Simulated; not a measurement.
**The 1T-HfS2 bilayer (AA) between two gates**

Aim: screening and gap of the neutral 1T-HfS2 bilayer (AA) between oppositely charged gates.

Main program and level: unnamed code; plane-wave DFT, PBE-D3(BJ), built-in PAW (set soft_1); PAW set soft_1, in the first sound run; inputs show where later runs differ.

### 1. The structure

The cell holds 6 atoms: 4 S and 2 Hf. Cell: a = 3.640 Å, b = 3.640 Å, c = 49.824 Å, α = 90.0°, β = 90.0°, γ = 120.0°. Regions: layer 1: 1T-HfS2, 3 atoms (2 S and 1 Hf); layer 2: 1T-HfS2, 3 atoms (2 S and 1 Hf). Vacuum lies along c.

### 2. Relaxing the slab

The starting cell is a guess, so the in-plane lattice and the atoms are relaxed first, with the slab cut off from its images along the normal.

File input.yaml:

```yaml
crystal:
  lattice:
    - [3.64, 0.0, 0.0]
    - [-1.82, 3.1523324698, 0.0]
    - [0.0, 0.0, 49.824318383]
  atoms:
    - { symbol: S, position: [0.6666666667, 0.3333333333, 0.4054245127] }
    - { symbol: Hf, position: [0.0, 0.0, 0.437659366] }
    - { symbol: S, position: [0.3333333333, 0.6666666667, 0.4698942194] }
    - { symbol: S, position: [0.6666666667, 0.3333333333, 0.5301057806] }
    - { symbol: Hf, position: [0.0, 0.0, 0.562340634] }
    - { symbol: S, position: [0.3333333333, 0.6666666667, 0.5945754873] }
  periodic: [true, true, false]
kpoints:
  mp_grid: { grid: [12, 12, 1] }
hamiltonian:
  xc: pbe
  dispersion: d3bj
  pseudopotentials: { kind: paw, paw: { folder: soft_1 } }
scf:
  occupations: { method: fermi_dirac, width: 0.05 }
  convergence: { dr2_threshold: 1.0e-09 }
relax:
  f_tol: 0.004
  max_steps: 90
  cell: {}
output:
  write_potential: true
  write_density: true
  volumetric_format: npy
```

Command:

```
$ dft run input.yaml --threads 4 --pin off --max-ram 8192MiB --backend cpu --events-out ev --progress --plain --runs-dir out
```

Numbers of over 12 decimals in the logs are rounded to 6 here.

The program printed:

```text
Warning: relax.cell: scf.convergence.dr2_threshold = 1e-9 eV is looser than the 1.59022901987e-10 eV advised for a relaxation that steers and ends on the stress (1e-10 eV for each atom of the cell: 6, times the square of relax.cell.stress_2d_tol = 0.05 N/m over 19.4 Å (the atoms' height at the walk's start and 5 Å past either face), 2.574e-2 GPa, over a crystal's default 0.05). What an SCF threshold leaves in a stress goes as its square root, and in the free energy as the threshold itself, and one threshold admits the most on a small cell: [figures from the program's tests cut] Set scf.convergence.dr2_threshold to 1.59022901987e-10 eV or tighter. [rest of the remark cut]
Engine: dft, x86_64-unknown-linux-gnu
Pseudopotentials: kind: paw
Pseudopotential: S, paw, valence charge 6, recommended cutoff 420 eV (normal), soft_1/S.paw
Pseudopotential: Hf, paw, valence charge 26, recommended cutoff 420 eV (normal), soft_1/Hf.paw
Functional definition: PBE
  parameter kappa = 0.804
  parameter beta = 0.066725
  exchange = pbe_x(kappa = kappa, mu = beta*pi^2/3)
  correlation = pbe_c(beta = beta)
Crystal: 6 atoms, lattice volume = 571.709 Å³
Basis set: ecut = 420 eV, 11003 PW (Γ), exchange–correlation on 50×50×720 points (8 copies of the dense FFT grid, shifted against one another)
Bands: 46, of which v1, the nominal top of the filled ones, is band 38 counted from 1 (37 counted from 0)
Symmetry: 12 space group operations
Space group: P-3m1 (ITA 164), of the structure as read, at distance tolerance 8.3e-5 Å
k-points: 19 of 144
Non-local potential: S, projectors of the file, l = 0: 2, l = 1: 2, l = 2: 1
Non-local potential: Hf, projectors of the file, l = 0: 3, l = 1: 2, l = 2: 2, l = 3: 3
PAW form: soft (Blöchl's): semilocal exchange-correlation on the pseudo side does not see the compensation charge
PAW one-centre angular grid: S, 110 points (default); XC on 64 Gauss nodes
PAW one-centre angular grid: Hf, 590 points (default); XC on 64 Gauss nodes
Initial density: superposition of atomic densities (neutral atoms: chi_scale 0, normalization atom)
Initial wavefunctions: pseudopotential atomic-orbital guess
Functional: x = pbe(κ = 0.804, μ = 0.219515), c = pbe(β = 0.066725)
SCF iter   1: F=—  HF=-35065.062494 eV  |F-HF|=—  |Δ(HF+E_count)|=         —  Δρ=2.61e-2  dr2=7.42e0  ethr=3.10e-3  ⟨swp⟩=12.8  Hψ=5433  notcnv=0  defer=5
preconditioner: auto → Resta (q_TF=auto, 1.949 Å⁻¹)  ε∞=2.1  [insulator: Δε(μ)=1.854 eV  Ē_g=11.380 eV  σ=0.050 eV  W_gap=1.00  n_scr=30 (ndim 8)  ℏωp=12.0 eV  f_vac=0.738  D(μ)=0.00/eV (n_scr^D=0)  ε∞_Penn≈2.1  vacuum switching on, ρ_ref=9.4e-3 e/Å³]
SCF iter   2: F=—  HF=-35063.408193 eV  |F-HF|=—  |Δ(HF+E_count)|=    1.65e0  Δρ=1.18e-2  dr2=1.61e0  ethr=3.10e-3  ⟨swp⟩=4.2  Hψ=2248  notcnv=0  defer=44
SCF iter   3: F=—  HF=-35063.128926 eV  |F-HF|=—  |Δ(HF+E_count)|=   2.79e-1  Δρ=6.34e-3  dr2=2.39e-1  ethr=2.12e-3  ⟨swp⟩=4.2  Hψ=1925  notcnv=0  defer=44
SCF iter   4: F=—  HF=-35063.111362 eV  |F-HF|=—  |Δ(HF+E_count)|=   1.76e-2  Δρ=2.50e-3  dr2=2.50e-2  ethr=3.14e-4  ⟨swp⟩=3.5  Hψ=1793  notcnv=0  defer=44
SCF iter   5: F=—  HF=-35063.115605 eV  |F-HF|=—  |Δ(HF+E_count)|=   4.24e-3  Δρ=6.51e-4  dr2=9.82e-3  ethr=3.29e-5  ⟨swp⟩=3.3  Hψ=1905  notcnv=0  defer=44
SCF iter   6: F=—  HF=-35063.114962 eV  |F-HF|=—  |Δ(HF+E_count)|=   6.43e-4  Δρ=2.29e-4  dr2=1.02e-3  ethr=1.29e-5  ⟨swp⟩=2.8  Hψ=1360  notcnv=0  defer=44
SCF iter   7: F=—  HF=-35063.114956 eV  |F-HF|=—  |Δ(HF+E_count)|=   6.40e-6  Δρ=1.12e-4  dr2=7.03e-5  ethr=1.35e-6  ⟨swp⟩=3.4  Hψ=1807  notcnv=0  defer=44
SCF iter   8: F=—  HF=-35063.115023 eV  |F-HF|=—  |Δ(HF+E_count)|=   6.79e-5  Δρ=3.34e-5  dr2=3.91e-6  ethr=9.25e-8  ⟨swp⟩=2.9  Hψ=1946  notcnv=0  defer=44
SCF iter   9: F=—  HF=-35063.115072 eV  |F-HF|=—  |Δ(HF+E_count)|=   4.81e-5  Δρ=1.50e-5  dr2=7.48e-7  ethr=5.15e-9  ⟨swp⟩=3.2  Hψ=2027  notcnv=0  defer=44
SCF iter  10: F=—  HF=-35063.115073 eV  |F-HF|=—  |Δ(HF+E_count)|=   1.01e-6  Δρ=5.54e-6  dr2=1.76e-7  ethr=9.84e-10  ⟨swp⟩=2.7  Hψ=1811  notcnv=0  defer=44
SCF iter  11: F=—  HF=-35063.115073 eV  |F-HF|=—  |Δ(HF+E_count)|=   9.26e-9  Δρ=1.61e-6  dr2=1.24e-8  ethr=2.31e-10  ⟨swp⟩=2.8  Hψ=1828  notcnv=0  defer=44
SCF iter  12: F=-35063.115073 eV  HF=-35063.115073 eV  |F-HF|=2.40e-10  |Δ(HF+E_count)|=   3.66e-9  Δρ=3.71e-7  dr2=8.04e-10  ethr=1.32e-12  ⟨swp⟩=11.2  Hψ=9008  notcnv=0
SCF 1 converged in 12 iterations: F = -35063.115073 eV  dr2 = 8.04e-10
  greatest PAW one-centre occupation: 0.999 electrons in one spin orbital (limit 2), on the Hf atom at site 4 (counted from 0), in its partial waves of l = 0
relax step   1: F+E_penalty+E_count = -35063.11507250 eV  Δ(F+E_penalty+E_count) = +0.000e0 eV  max|allowed force component| = 1.751e0 eV/Å  Δτ_max = 0.0000 Å  P = -8.287 N/m  Ω = 571.709 Å³  fix = [c, alpha, beta]  reactions: c -0.000 N/m  (12 SCF iters, accepted)
Crystal: 6 atoms, lattice volume = 564.605 Å³
Basis set: ecut = 420 eV, 10895 PW (Γ), exchange–correlation on 50×50×720 points (8 copies of the dense FFT grid, shifted against one another)
Initial density: handed on by an earlier stage of this run
Initial wavefunctions: those handed on with the density
iter 1 solved again at ethr=7.27e-4 eV; its pass at ethr=3.10e-3 eV (dr2=5.52e-1 eV) is discarded
SCF iter   1: F=—  HF=-35063.799060 eV  |F-HF|=—  |Δ(HF+E_count)|=         —  Δρ=5.60e-3  dr2=6.74e-1  ethr=7.27e-4  ⟨swp⟩=2.3  Hψ=6087  notcnv=0
eigensolver tolerance schedule calibrated: the retry pair's looser diagonalisation under-reported the residual by θ = 0.18 (0.29/decade); ethr = c·dr2/N_el runs at the constant in force after the calibration composes with the one it found (an armed cap, an earlier calibration), c = 1.2e-2
preconditioner: auto → Resta (q_TF=auto, 1.953 Å⁻¹)  ε∞=2.1  [insulator: Δε(μ)=1.149 eV  Ē_g=11.753 eV  σ=0.050 eV  W_gap=1.00  n_scr=30 (ndim 8)  ℏωp=12.1 eV  f_vac=0.751  D(μ)=0.00/eV (n_scr^D=0)  ε∞_Penn≈2.1  vacuum switching on, ρ_ref=1.0e-2 e/Å³]
SCF iter   2: F=—  HF=-35063.667580 eV  |F-HF|=—  |Δ(HF+E_count)|=   1.31e-1  Δρ=2.73e-3  dr2=8.79e-2  ethr=1.08e-4  ⟨swp⟩=6.5  Hψ=3089  notcnv=0  defer=2
SCF iter   3: F=—  HF=-35063.646978 eV  |F-HF|=—  |Δ(HF+E_count)|=   2.06e-2  Δρ=1.11e-3  dr2=7.54e-3  ethr=1.41e-5  ⟨swp⟩=4.2  Hψ=2598  notcnv=0  defer=6
SCF iter   4: F=—  HF=-35063.645945 eV  |F-HF|=—  |Δ(HF+E_count)|=   1.03e-3  Δρ=4.43e-4  dr2=2.73e-3  ethr=1.21e-6  ⟨swp⟩=3.6  Hψ=2269  notcnv=0  defer=6
SCF iter   5: F=—  HF=-35063.645676 eV  |F-HF|=—  |Δ(HF+E_count)|=   2.68e-4  Δρ=2.10e-4  dr2=9.85e-4  ethr=4.36e-7  ⟨swp⟩=3.8  Hψ=1921  notcnv=0  defer=6
[...]
SCF iter   6: F=—  HF=-35063.716074 eV  |F-HF|=—  |Δ(HF+E_count)|=   7.43e-5  Δρ=9.11e-5  dr2=7.62e-5  ethr=1.08e-6  ⟨swp⟩=3.1  Hψ=1781  notcnv=0  defer=21
SCF iter   7: F=—  HF=-35063.716117 eV  |F-HF|=—  |Δ(HF+E_count)|=   4.30e-5  Δρ=2.80e-5  dr2=4.38e-6  ethr=1.00e-7  ⟨swp⟩=2.9  Hψ=1576  notcnv=0  defer=21
SCF iter   8: F=—  HF=-35063.716172 eV  |F-HF|=—  |Δ(HF+E_count)|=   5.51e-5  Δρ=1.67e-5  dr2=1.44e-6  ethr=5.76e-9  ⟨swp⟩=3.4  Hψ=2178  notcnv=0  defer=21
SCF iter   9: F=—  HF=-35063.716172 eV  |F-HF|=—  |Δ(HF+E_count)|=   7.91e-7  Δρ=7.77e-6  dr2=3.21e-7  ethr=1.89e-9  ⟨swp⟩=3.0  Hψ=2019  notcnv=0  defer=21
SCF iter  10: F=—  HF=-35063.716172 eV  |F-HF|=—  |Δ(HF+E_count)|=   1.12e-7  Δρ=1.24e-6  dr2=7.05e-9  ethr=4.22e-10  ⟨swp⟩=2.9  Hψ=1744  notcnv=0  defer=21
SCF iter  11: F=-35063.716172 eV  HF=-35063.716172 eV  |F-HF|=3.49e-10  |Δ(HF+E_count)|=   1.98e-9  Δρ=1.48e-7  dr2=2.05e-10  ethr=1.32e-12  ⟨swp⟩=11.2  Hψ=9001  notcnv=0
SCF 3 converged in 11 iterations: F = -35063.716172 eV  dr2 = 2.05e-10
relax step   3: F+E_penalty+E_count = -35063.71617151 eV  Δ(F+E_penalty+E_count) = -7.047e-2 eV  max|allowed force component| = 5.969e-2 eV/Å  Δτ_max = 0.1917 Å  P = -0.585 N/m  Ω = 564.588 Å³  energy of the carried Pulay correction = +2.658e-4 eV  fix = [c, alpha, beta]  reactions: c -0.000 N/m  (11 SCF iters, accepted)
[...]
relax step   4: F+E_penalty+E_count = -35063.70884093 eV  Δ(F+E_penalty+E_count) = +7.331e-3 eV  max|allowed force component| = 9.835e-2 eV/Å  Δτ_max = 0.1568 Å  P = +0.082 N/m  Ω = 562.527 Å³  energy of the carried Pulay correction = +3.433e-4 eV  fix = [c, alpha, beta]  (13 SCF iters, rejected (line search))
[...]
relax step   5: F+E_penalty+E_count = -35063.72005058 eV  Δ(F+E_penalty+E_count) = -3.879e-3 eV  max|allowed force component| = 1.398e-2 eV/Å  Δτ_max = 0.0471 Å  P = -0.011 N/m  Ω = 563.062 Å³  energy of the carried Pulay correction = +3.232e-4 eV  fix = [c, alpha, beta]  reactions: c -0.000 N/m  (13 SCF iters, accepted)
[...]
relax step   6: F+E_penalty+E_count = -35063.72033145 eV  Δ(F+E_penalty+E_count) = -2.809e-4 eV  max|allowed force component| = 1.407e-3 eV/Å  Δτ_max = 0.0138 Å  P = -0.007 N/m  Ω = 562.875 Å³  energy of the carried Pulay correction = +3.302e-4 eV  fix = [c, alpha, beta]  reactions: c -0.000 N/m  (9 SCF iters, accepted)
Initial wavefunctions: pseudopotential atomic-orbital guess (no wavefunctions were taken with the density)
iter 1 solved again at ethr=5.74e-7 eV; its pass at ethr=3.10e-3 eV (dr2=4.37e-4 eV) is discarded
SCF iter   1: F=—  HF=-35063.719912 eV  |F-HF|=—  |Δ(HF+E_count)|=         —  Δρ=7.95e-6  dr2=1.88e-7  ethr=5.74e-7  ⟨swp⟩=5.6  Hψ=9726  notcnv=0
eigensolver tolerance schedule: the retry pair's looser diagonalisation over-reported the residual by 2319.93 of it (diagonalisation noise at 0.75 of the residual, at the tolerance the schedule requests for it); recorded, not acted on — ethr = c·dr2/N_el stays at c = 1.0e-1
SCF iter   2: F=—  HF=-35063.719940 eV  |F-HF|=—  |Δ(HF+E_count)|=   2.77e-5  Δρ=5.58e-6  dr2=1.79e-7  ethr=2.47e-10  ⟨swp⟩=5.9  Hψ=3600  notcnv=0
SCF iter   3: F=—  HF=-35063.719940 eV  |F-HF|=—  |Δ(HF+E_count)|=   2.54e-8  Δρ=2.70e-6  dr2=1.46e-8  ethr=2.36e-10  ⟨swp⟩=2.6  Hψ=1586  notcnv=0
SCF iter   4: F=—  HF=-35063.719940 eV  |F-HF|=—  |Δ(HF+E_count)|=   1.43e-8  Δρ=6.37e-7  dr2=2.17e-9  ethr=1.92e-11  ⟨swp⟩=3.5  Hψ=2062  notcnv=0
SCF iter   5: F=-35063.719940 eV  HF=-35063.719940 eV  |F-HF|=4.80e-10  |Δ(HF+E_count)|=  6.55e-11  Δρ=2.88e-7  dr2=6.39e-10  ethr=1.32e-12  ⟨swp⟩=19.3  Hψ=8724  notcnv=0
SCF 7 converged in 5 iterations: F = -35063.719940 eV  dr2 = 6.39e-10
relax step   7: F+E_penalty+E_count = -35063.71993966 eV  Δ(F+E_penalty+E_count) = +3.918e-4 eV  max|allowed force component| = 1.415e-3 eV/Å  Δτ_max = 0.0000 Å  P = -0.001 N/m  Ω = 562.875 Å³  fix = [c, alpha, beta]  reactions: c -0.000 N/m  stress off target by 9.38e-4 N/m on what of the cell is left free  SCF on the basis re-selected at this cell (its energy is not comparable with the rows above)  (5 SCF iters)
basis re-selected at this cell: Δ(F+E_penalty+E_count) = +3.918e-4 eV, ΔP = +0.006 N/m vs the last step (what re-selecting the basis moved, of the pressure what is left beyond the Pulay correction that the steps carried, after the strain that the cell walked since its last selection, with what the two solves' SCF thresholds leave and, on support functions, any second-order correction that the steps lacked; it is no m [...]
WARN: The output density's exchange-correlation potential varies sharply where the density is thin. Do not read a vacuum level from v_tot or v_xc, or from such a field of the output density. On a cell that repeats whose density bears no net charge and no dipole along the vacuum's axis use v_es (v_loc + v_h of the components); under efield.dipole_correction with no amplitude use v_es + v_field, which holds any externa [...]
SCF converged after 5 iterations
Free energy (F): -35063.719940 eV
Harris-Foulkes:  -35063.719940 eV  (|F-HF|=4.80e-10)
Internal energy: -35063.719939 eV  (E = F + TS)
E sigma→0 (E₀):  -35063.719939 eV
Entropy (-TS):   -0.000001 eV (-0.000 meV/atom)
Fermi energy:    -5.774083 eV
--- Per-component energies (eV) ---
  E_band       = -1579.984344
  E_kinetic    = 1232.989533
  E_local      = -431999.840176  (includes V_loc(G=0)·N_el)
  E_nonlocal   = 260.145306
  E_hartree    = 214962.011421
  E_xc         = -888.047808
  E_vxc        = -839.444963  (∫ρ·V_xc dr)
  E_paw        = -17829.705522  (= ΣΔE_a)
  E_vpaw       = -157.861941  (= ΣTr[D̂ρ^β])
  E_aug_tail   = 0.000164  (compensation charges beyond the density's cutoff)
  E_ewald      = 199200.414004
  E_disp       = -1.686862  (pairwise vdW)
  E_smearing   = -0.000001  (= −TS)
  E_closure    = 0.000000  (closes the sum)
  Σ components = -35063.719940   (vs F -35063.719940, Δ=0.00e0)
--- Forces (eV/Å), atoms counted from 1 ---
  atom   1  S      0.00000000    -0.00000000     0.00114949
  atom   2  Hf    -0.00000000     0.00000000     0.00141463
  atom   3  S     -0.00000000     0.00000000     0.00026813
  atom   4  S      0.00000000    -0.00000000    -0.00026813
  atom   5  Hf     0.00000000    -0.00000000    -0.00141463
  atom   6  S     -0.00000000     0.00000000    -0.00114949
  max |Σ_I F_I| component: 1.91e-17 eV/Å
--- 2D stress c σ (N/m, compression-positive) ---
       -0.000938       0.000000       0.000000
        0.000000      -0.000938      -0.000000
        0.000000      -0.000000      -0.000000
  P = ½ c Tr σ = -0.0009 N/m
--- Band table (eV; the first three rows and the last of 19) ---
  k-point 0: bands = [... 34 lower, -6.3990, -6.3990, -6.3144, -6.3144, -4.2983, -4.2983, -4.2714, -4.2714, ... 4 higher]
  k-point 1: bands = [... 34 lower, -6.8303, -6.6094, -6.5915, -6.5103, -4.2788, -4.2460, -4.0439, -4.0160, ... 4 higher]
  k-point 2: bands = [... 34 lower, -7.0881, -7.0018, -6.8877, -6.5595, -4.4423, -4.4215, -3.5120, -3.5014, ... 4 higher]
  k-point 18: bands = [... 34 lower, -8.3512, -8.1601, -8.1601, -8.0284, -3.5673, -3.4599, -2.8458, -2.8458, ... 4 higher]
  the weakly bound empty levels are not read free of the cell's end (no_gap_told)
--- Relaxed structure (6 steps of the walk, 5 accepted, 1 SCFs on fresh bases) ---
  F+E_penalty+E_count = -35063.71993966 eV   max|allowed force component| = 1.415e-3 eV/Å   (the final SCF, on the basis selected at the relaxed cell)
  cell:  # Å, volume = 562.8753 Å³
    - [3.611770, 0, 0]
    - [-1.805885, 3.127885, 0]
    - [0, 0, 49.824318383]
  atoms:
    - { symbol: S, position: [0.666667, 0.333333, 0.412595] }
    - { symbol: Hf, position: [-4.256428439958803e-18, 0, 0.441861] }
    - { symbol: S, position: [0.333333, 0.666667, 0.471064] }
    - { symbol: S, position: [0.666667, 0.333333, 0.528936] }
    - { symbol: Hf, position: [4.2564284399588065e-18, 0, 0.558139] }
    - { symbol: S, position: [0.333333, 0.666667, 0.587405] }
```

Elapsed: 67 s, on 4 threads of Intel Xeon Platinum 8375C at 2.90GHz (Ice Lake), shared host; peak memory 1.3 GiB.

The steps of the relaxation:

```
step  energy less that of the first step (eV)  largest force component (eV/Å)  volume (Å³)
   1                                   0.0000                          1.7515       571.71
   2                                  -0.5306                          0.5727       564.61
   3                                  -0.6011                          0.0597       564.59
   4                                  -0.5938                          0.0983       562.53
   5                                  -0.6050                          0.0140       563.06
   6                                  -0.6053                          0.0014       562.88
  7*                                  -0.6049                          0.0014       562.88
```

Relaxation steps marked * repeat the geometry before them on a plane-wave basis chosen anew for their cell, so energy and pressure can jump there. Relaxation step 4 was tried and not accepted.

Forces are held to the 12 operations that the run works with; a distortion that breaks them can't arise in this run.

```
cell as run  before  after  change
      a (Å)   3.640  3.612  -0.8 %
      b (Å)   3.640  3.612  -0.8 %
```

The atoms that moved most (Å, along periodic axes as changes of fractional coordinates times the final cell, across vacuum about the mean position):

```
atom     dx     dy      dz  length
  S6  0.000  0.000  -0.357   0.357
  S1  0.000  0.000   0.357   0.357
 Hf2  0.000  0.000   0.209   0.209
 Hf5  0.000  0.000  -0.209   0.209
  S4  0.000  0.000  -0.058   0.058
  S3  0.000  0.000   0.058   0.058
```

Final coordinates:

```xyz
6
Lattice="3.6118 0.0000 0.0000 -1.8059 3.1279 0.0000 0.0000 0.0000 49.8243" Properties=species:S:1:pos:R:3
S     1.8059    1.0426   20.5573
Hf    0.0000    0.0000   22.0154
S     0.0000    2.0853   23.4704
S     1.8059    1.0426   26.3539
Hf    0.0000    0.0000   27.8089
S     0.0000    2.0853   29.2670
```

The lattice constant a goes from 3.640 to 3.612 Å.

[end of part 1 of 3]

[Logs are printed without paths, hosts, clocks, repeated set-up lines and the standing remarks that a program may print on its own settings, such as how far it seeks lower states.]

[Hosts, paths, dates, database ids (printed as entryN), source tags and the programs' standing remarks are cut or masked in the printed files.]

[Maps of the electrostatic potential energy from the program leave out the sawtooth potential of an applied field or a dipole correction, so their vacuum need not be flat; planar profiles and work functions include it.]
